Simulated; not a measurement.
# The 3-layer 1T-SnS2 (AA) between two gates, part 3 of 3

Aim: screening and gap of the neutral 3-layer 1T-SnS2 (AA) between oppositely charged gates.

Plane-wave DFT, PBE-D3(BJ), built-in PAW.

So far, gap along the path (eV): step 3 (gated layer, displacement field 0, start network) 1.46; step 4 (displacement field 1.81 V/nm) 1.30; step 5 (displacement field -1.81 V/nm) 1.30; step 6 (displacement field 3.62 V/nm) 1.00.

### 7. Gated layer, displacement field -3.62 V/nm

input.yaml reads:

```yaml
crystal:
  lattice:
    - [3.667885222, 0.0, 0.0]
    - [-1.833942611, 3.1764817804, 0.0]
    - [0.0, 0.0, 55.9940122614]
  atoms:
    - { symbol: S, position: [0.6666666667, 0.3333333333, 0.369682385] }
    - { symbol: Sn, position: [0.0, 0.0, 0.3961574368] }
    - { symbol: S, position: [0.3333333333, 0.6666666667, 0.4225893655] }
    - { symbol: S, position: [0.6666666667, 0.3333333333, 0.473582824] }
    - { symbol: Sn, position: [0.0, 0.0, 0.5] }
    - { symbol: S, position: [0.3333333333, 0.6666666667, 0.526417176] }
    - { symbol: S, position: [0.6666666667, 0.3333333333, 0.5774106345] }
    - { symbol: Sn, position: [0.0, 0.0, 0.6038425632] }
    - { symbol: S, position: [0.3333333333, 0.6666666667, 0.630317615] }
  periodic: [true, true, false]
  symmetry: { detect: true }
kpoints:
  mp_grid: { grid: [24, 24, 1] }
  band_path:
    path: [[0, 0, 0], [0.5, 0, 0], [0.33333333, 0.33333333, 0], [0, 0, 0]]
    npoints: 16
hamiltonian:
  xc: pbe
  dispersion: d3bj
scf:
  occupations: { method: fermi_dirac, width: 0.02585 }
  convergence: { dr2_threshold: 1.0e-10 }
output:
  forces: true
  eigenvalues: true
  dos: { projected: true, e_range: [-3, 3], de: 0.01 }
  write_potential: true
  write_density: true
  volumetric_format: npy
  elf: true
external_charges:
  - { charge: 0, barrier: 10, axis: 3, height: 37.794, sigma: 0.25 }
  - { charge: 0.023302, axis: 3, height: 39.294, sigma: 0.33 }
  - { charge: 0, barrier: 10, axis: 3, height: 18.2, sigma: 0.25 }
  - { charge: -0.023302, axis: 3, height: 16.7, sigma: 0.33 }
```

On the command line:

```
$ dft run input.yaml --threads 4 --pin off --max-ram 6144MiB --backend cpu --events-out ev --progress --plain --runs-dir out
```

Numbers of over 12 decimals in the logs are rounded to 6 here.

Output:

```text
[...]
Crystal: 9 atoms, lattice volume = 652.385 Å³
Basis set: ecut = 420 eV, 12715 PW (Γ), exchange–correlation on 50×50×750 points (8 copies of the dense FFT grid, shifted against one another)
Bands: 48, of which v1, the nominal top of the filled ones, is band 39 counted from 1 (38 counted from 0)
Symmetry: 6 space group operations
k-points: 61 of 576 (time reversal used)
[...]
--- Band table (eV; the first three rows and the last of 61) ---
  k-point 0: bands = [... 35 lower, -6.7195, -6.6293, -6.3935, -6.3935, -4.5546, -3.9790, -3.4719, -3.0749, ... 5 higher]
  k-point 1: bands = [... 35 lower, -6.7051, -6.5992, -6.4629, -6.3673, -4.4427, -3.9061, -3.4384, -2.9623, ... 5 higher]
  k-point 2: bands = [... 35 lower, -6.7125, -6.6684, -6.5250, -6.3253, -4.1965, -3.7541, -3.3732, -2.6812, ... 5 higher]
  k-point 60: bands = [... 35 lower, -7.2921, -7.2579, -6.7909, -6.7233, -4.4747, -3.9807, -3.4676, -1.0683, ... 5 higher]
[key lines of the parts left out:]
SCF converged after 18 iterations
Free energy (F): -23490.857345 eV
Fermi energy:    -5.780281 eV
```

It took 96 s on 4 threads of Intel Xeon Platinum 8375C at 2.90GHz (Ice Lake), shared host; peak memory 2.3 GiB; 6.3 min of CPU time.

The density of states has structure finer than the step of the table below, so its rows give means over 0.1 eV, whole bins alone (the curve runs from -3 to 2.47 eV). Peaks (eV: height): -2.44: 12.3, -1.42: 13.9, -1.38: 15.3, -1.08: 15.1, -1.02: 13.5, -0.97: 12.9, -0.88: 14.0.

Density of states against energy, zero at the Fermi level of the run, which the smearing sets inside the gap; means over each step:

energy (eV), density of states (states/eV a cell) and a bar:
```
     -2.9        7.3 #################
     -2.8        6.1 ###############
     -2.7        5.7 ##############
     -2.6        5.3 #############
     -2.5        6.2 ###############
     -2.4        6.4 ###############
     -2.3        5.5 #############
     -2.2        5.8 ##############
     -2.1        5.4 #############
     -2.0        5.0 ############
     -1.9        7.8 ###################
     -1.8        9.4 #######################
     -1.7        7.3 #################
     -1.6        7.7 ###################
     -1.5       11.0 ##########################
     -1.4       12.5 ##############################
     -1.3        9.4 #######################
     -1.2        8.0 ###################
     -1.1        8.6 #####################
     -1.0       11.9 #############################
     -0.9        9.6 #######################
     -0.8        8.5 #####################
     -0.7        6.4 ###############
     -0.6        5.9 ##############
     -0.5        0.6 #
     -0.4        0.0 
     -0.3        0.0 
     -0.2        0.0 
     -0.1        0.0 
      0.0        0.0 
      0.1        0.0 
      0.2        0.0 
      0.3        0.0 
      0.4        0.0 
      0.5        0.4 #
      0.6        0.8 ##
      0.7        0.8 ##
      0.8        0.9 ##
      0.9        1.6 ####
      1.0        1.8 ####
      1.1        2.0 #####
      1.2        3.0 #######
      1.3        4.9 ############
      1.4        4.3 ##########
      1.5        3.9 #########
      1.6        4.1 ##########
      1.7        4.5 ###########
      1.8        6.7 ################
      1.9        3.5 ########
      2.0        3.0 #######
      2.1        4.2 ##########
      2.2        4.0 ##########
      2.3        2.2 #####
      2.4        2.2 #####
```

The gap, the smaller of path and mesh, is 1.004 eV.

### 8. Gated layer, displacement field 5.43 V/nm

Changes to input.yaml since step 7:

```diff
@@ -38,4 +38,4 @@
   - { charge: 0, barrier: 10, axis: 3, height: 37.794, sigma: 0.25 }
-  - { charge: 0.023302, axis: 3, height: 39.294, sigma: 0.33 }
+  - { charge: -0.034953, axis: 3, height: 39.294, sigma: 0.33 }
   - { charge: 0, barrier: 10, axis: 3, height: 18.2, sigma: 0.25 }
-  - { charge: -0.023302, axis: 3, height: 16.7, sigma: 0.33 }
+  - { charge: 0.034953, axis: 3, height: 16.7, sigma: 0.33 }
```

Output:

```text
[...]
Crystal: 9 atoms, lattice volume = 652.385 Å³
Basis set: ecut = 420 eV, 12715 PW (Γ), exchange–correlation on 50×50×750 points (8 copies of the dense FFT grid, shifted against one another)
Bands: 48, of which v1, the nominal top of the filled ones, is band 39 counted from 1 (38 counted from 0)
Symmetry: 6 space group operations
k-points: 61 of 576 (time reversal used)
[...]
--- Band table (eV; the first three rows and the last of 61) ---
  k-point 0: bands = [... 35 lower, -6.6290, -6.5642, -6.2441, -6.2441, -4.6619, -3.9758, -3.3869, -3.2263, ... 5 higher]
  k-point 1: bands = [... 35 lower, -6.6720, -6.5322, -6.3165, -6.2187, -4.5567, -3.9037, -3.3436, -3.1163, ... 5 higher]
  k-point 2: bands = [... 35 lower, -6.6686, -6.5761, -6.4472, -6.1781, -4.3277, -3.7561, -3.2566, -2.8366, ... 5 higher]
  k-point 60: bands = [... 35 lower, -7.3109, -7.2597, -6.7006, -6.6071, -4.5862, -3.9899, -3.3636, -1.1816, ... 5 higher]
[key lines of the parts left out:]
SCF converged after 17 iterations
Free energy (F): -23490.816890 eV
Fermi energy:    -5.783397 eV
```

Run time: 93 s. Hardware: 4 threads; peak memory 2.3 GiB.

The gap, the smaller of path and mesh, is 0.710 eV.

### 9. The series together

This step: plane-wave DFT, PBE-D3(BJ), built-in PAW; response to a displacement field between two gates.

The potential behind each gate is read from every run and counted from the uncharged case.

This step gave:

```
electrostatic distance between the gates : 8.051 Å
geometric distance between the gates     : 22.59 Å
```

Electron's potential behind the upper gate less behind the lower, less the value without field. The step of the electron's potential energy between the gates by displacement field D/eps0:

```
displacement field D/eps0 (V/nm)  step of the electron's potential energy between the gates (eV)
                           -3.62                                                           -2.92
                           -1.81                                                           -1.46
                            0.00                                                               0
                            1.81                                                            1.46
                            3.62                                                            2.92
                            5.43                                                            4.36
```

The smaller of the gaps on the path and on the k-mesh, counted as 0 under 0.03 eV. The gap by displacement field D/eps0:

```
displacement field D/eps0 (V/nm)  gap (eV)
                           -3.62      1.00
                           -1.81      1.30
                            0.00      1.46
                            1.81      1.30
                            3.62      1.00
                            5.43     0.710
```

By hand: 5.43 V/nm over the 22.59 Å between the sheets would give 12.27 V in vacuum; the run has 4.36 V, as over 8.04 Å.

### 10. The same run with other settings

This step: plane-wave DFT, PBE-D3(BJ), built-in PAW.

An input spoilt on purpose, to show how the run answers: it repeats the earlier run at 1.81 V/nm with basis.ENCUT to 400, and scf.max_iter set to 75.

Changes to input.yaml since step 8:

```diff
@@ -28,2 +28,3 @@
   convergence: { dr2_threshold: 1.0e-10 }
+  max_iter: 75
 output:
@@ -31,3 +32,2 @@
   eigenvalues: true
-  dos: { projected: true, e_range: [-3, 3], de: 0.01 }
   write_potential: true
@@ -35,7 +35,8 @@
   volumetric_format: npy
-  elf: true
 external_charges:
   - { charge: 0, barrier: 10, axis: 3, height: 37.794, sigma: 0.25 }
-  - { charge: -0.034953, axis: 3, height: 39.294, sigma: 0.33 }
+  - { charge: -0.011651, axis: 3, height: 39.294, sigma: 0.33 }
   - { charge: 0, barrier: 10, axis: 3, height: 18.2, sigma: 0.25 }
-  - { charge: 0.034953, axis: 3, height: 16.7, sigma: 0.33 }
+  - { charge: 0.011651, axis: 3, height: 16.7, sigma: 0.33 }
+basis:
+  ENCUT: 400
```

Output:

```text
Error: YAML parse error: error: line 42 column 3: unknown field `ENCUT`, expected one of ecutwfc, ecutrho_ratio, smooth_cutoff_half_width, xc_grid, low_memory, fft_grid_basis, precision, gaussian, splines
  --> <input>:42:3
   |
40 |   - { charge: 0.011651, axis: 3, height: 16.7, sigma: 0.33 }
41 | basis:
42 |   ENCUT: 400
   |   ^ unknown field `ENCUT`, expected one of ecutwfc, ecutrho_ratio, smooth_cutoff_half_width, xc_grid, low_memory, fft_grid_basis, precision, gaussian, splines
```

It took 0.02 s on 4 threads; peak memory 0.033 GiB.

The program refused the input before any cycle.

The program's message: “Error: YAML parse error: error: line 42 column 3: unknown field `ENCUT`, expected one of ecutwfc, ecutrho_ratio, smooth_cutoff_half_width, xc_grid, low_memory, fft_grid_basis, precision, gaussian, spl …”

The fault put into the input: a keyword of another program.

### 11. Varying the input

Another changed input: it repeats the earlier run at 1.81 V/nm with scf.mixing.preconditioner to kerker_dos, scf.mixing.algorithm to msr1 and scf.mixing.beta to 0.5.

Changes to input.yaml since step 10:

```diff
@@ -28,3 +28,3 @@
   convergence: { dr2_threshold: 1.0e-10 }
-  max_iter: 75
+  mixing: { preconditioner: kerker_dos, algorithm: msr1, beta: 0.5 }
 output:
@@ -40,3 +40 @@
   - { charge: 0.011651, axis: 3, height: 16.7, sigma: 0.33 }
-basis:
-  ENCUT: 400
```

Output:

```text
[...]
Crystal: 9 atoms, lattice volume = 652.385 Å³
Basis set: ecut = 420 eV, 12715 PW (Γ), exchange–correlation on 50×50×750 points (8 copies of the dense FFT grid, shifted against one another)
Bands: 48, of which v1, the nominal top of the filled ones, is band 39 counted from 1 (38 counted from 0)
Symmetry: 6 space group operations
k-points: 61 of 576 (time reversal used)
[...]
SCF iter   1: F=—  HF=-23492.396134 eV  |F-HF|=—  |Δ(HF+E_count)|=         —  Δρ=2.36e-2  dr2=5.31e0  ethr=3.10e-3  ⟨swp⟩=15.0  Hψ=22169  notcnv=0  defer=2
[...]
SCF iter  20: F=-23490.881668 eV  HF=-23490.881668 eV  |F-HF|=2.24e-9  |Δ(HF+E_count)|=   3.54e-9  Δρ=5.53e-8  dr2=9.21e-11  ethr=1.00e-12  ⟨swp⟩=27.2  Hψ=28203  notcnv=0
SCF 1 converged in 20 iterations: F = -23490.881668 eV  dr2 = 9.21e-11
[...]
SCF converged after 20 iterations
Free energy (F): -23490.881668 eV
[...]
Internal energy: -23490.881668 eV  (E = F + TS)
E sigma→0 (E₀):  -23490.881668 eV
Fermi energy:    -5.771168 eV
[...]
--- Forces (eV/Å), atoms and charges each counted from 1 ---
  atom   1  S      0.00000000    -0.00000000     0.05859605
  atom   2  Sn     0.00000000     0.00000000     0.07319134
  atom   3  S      0.00000000     0.00000000    -0.02705904
  atom   4  S      0.00000000    -0.00000000    -0.02542978
  atom   5  Sn     0.00000000     0.00000000     0.05215767
  atom   6  S      0.00000000     0.00000000    -0.02650613
  atom   7  S      0.00000000    -0.00000000    -0.02704788
  atom   8  Sn     0.00000000     0.00000000     0.04514990
  atom   9  S      0.00000000     0.00000000    -0.11371439
  external charge   1     0.00000000     0.00000000     0.09557736
  external charge   2     0.00000000     0.00000000    -0.00105499
  external charge   3     0.00000000     0.00000000    -0.10491414
  external charge   4     0.00000000     0.00000000     0.00105305
  max |Σ_I F_I| component, the external charges' with the atoms': 9.75e-7 eV/Å
--- Band table (eV; the first three rows and the last of 61) ---
  k-point 0: bands = [... 35 lower, -6.7316, -6.6732, -6.5454, -6.5454, -4.4756, -3.9859, -3.5338, -2.9196, ... 5 higher]
  k-point 1: bands = [... 35 lower, -6.7062, -6.6555, -6.6010, -6.5184, -4.3566, -3.9129, -3.5079, -2.8062, ... 5 higher]
  k-point 2: bands = [... 35 lower, -6.8168, -6.6647, -6.5772, -6.4747, -4.0893, -3.7573, -3.4675, -2.5249, ... 5 higher]
  k-point 60: bands = [... 35 lower, -7.2737, -7.2569, -6.8535, -6.8169, -4.3933, -3.9728, -3.5469, -0.9808, ... 5 higher]
```

Elapsed: 94 s, on 4 threads; peak memory 1.9 GiB.

Numbers from this step:

```yaml
gap_on_the_k_mesh: 1.299 eV
gap_along_the_path: 1.297 eV
smallest_direct_gap_along_the_path: 1.524 eV
gap_the_smaller_of_path_and_mesh: 1.297 eV
potential_beyond_the_upper_barrier_and_gate_less_the_barrier_from_the_fermi_level: 6.501 eV
```

Electronic bands along the path, in eV, zero at the Fermi level of the run, which the smearing sets inside the gap:

| point | band 36 | band 37 | band 38 | band 39 | band 40 | band 41 | band 42 | band 43 |
| --- | --- | --- | --- | --- | --- | --- | --- | --- |
| Γ | -0.96 | -0.90 | -0.77 | -0.77 | 1.30 | 1.79 | 2.24 | 2.85 |
| halfway | -1.12 | -0.94 | -0.85 | -0.73 | 1.46 | 1.75 | 2.02 | 3.94 |
| M | -1.33 | -1.20 | -1.12 | -0.90 | 0.62 | 0.82 | 1.01 | 3.74 |
| halfway | -1.53 | -1.40 | -1.17 | -1.00 | 1.32 | 1.51 | 1.69 | 4.61 |
| K | -1.50 | -1.49 | -1.08 | -1.05 | 1.38 | 1.80 | 2.22 | 4.79 |
| halfway | -1.56 | -1.29 | -0.96 | -0.75 | 1.88 | 2.01 | 2.19 | 4.58 |
| Γ | -0.96 | -0.90 | -0.77 | -0.77 | 1.30 | 1.79 | 2.24 | 2.85 |

Force by atom:

```csv
atom,x (eV/Å),y (eV/Å),z (eV/Å),size
S1,0.000,0.000,0.059,0.059
Sn2,0.000,0.000,0.073,0.073
S3,0.000,0.000,-0.027,0.027
S4,0.000,0.000,-0.025,0.025
Sn5,0.000,0.000,0.052,0.052
S6,0.000,0.000,-0.027,0.027
S7,0.000,0.000,-0.027,0.027
Sn8,0.000,0.000,0.045,0.045
S9,0.000,0.000,-0.114,0.114
```

```
                                                                                quantity  this run  earlier run  difference
                                                                 gap along the path (eV)     1.297        1.297      3.0e-6
                                                 smallest direct gap along the path (eV)     1.524        1.524      3.0e-6
                                                                  gap on the k-mesh (eV)     1.299        1.299      3.0e-6
potential beyond the upper barrier and gate, less the barrier, from the Fermi level (eV)     6.501        6.501           0
```

Nothing in the table moves by 0.01 in its unit. The run took 20 SCF cycles against 19.

The path shows an indirect gap of 1.30 eV (valence top between Γ and M, conduction bottom at M). The least direct gap is 1.52 eV.

### 12. What came out

| Property | Result |
| --- | --- |
| gap with uncharged gates | 1.46 eV |
| electrostatic distance between the gates | 8.05 Å |
| geometric distance between the gates | 22.6 Å |
| gap at 5.43 V/nm | 0.710 eV |

**Reading.** The gap goes from 1.46 to 0.71 eV at 5.4 V/nm. The layers screen the field: the voltage is that of a vacuum gap 14.5 Å narrower than the real distance. The gates are charged sheets behind model barriers, not atoms. Gaps are the smaller of those on the path and on the mesh; band edges between these points would make them smaller still. Atoms moved by up to 1.6 Å in the relaxation, so the end structure is to be read from its coordinates and not from the name. Spin-orbit coupling is left out, which matters for the bands of elements this heavy.

[Logs are printed without paths, hosts, clocks, repeated set-up lines and the standing remarks that a program may print on its own settings, such as how far it seeks lower states.]

[Hosts, paths, dates, database ids (printed as entryN), source tags and the programs' standing remarks are cut or masked in the printed files.]

[Maps of the electrostatic potential energy from the program leave out the sawtooth potential of an applied field or a dipole correction, so their vacuum need not be flat; planar profiles and work functions include it.]

[The density of states shown here was stored with 400 of the rows of the run's finer table, so its peaks can read low, often by over a quarter, or be missed, and its means over a window can be off by a tenth or more.]
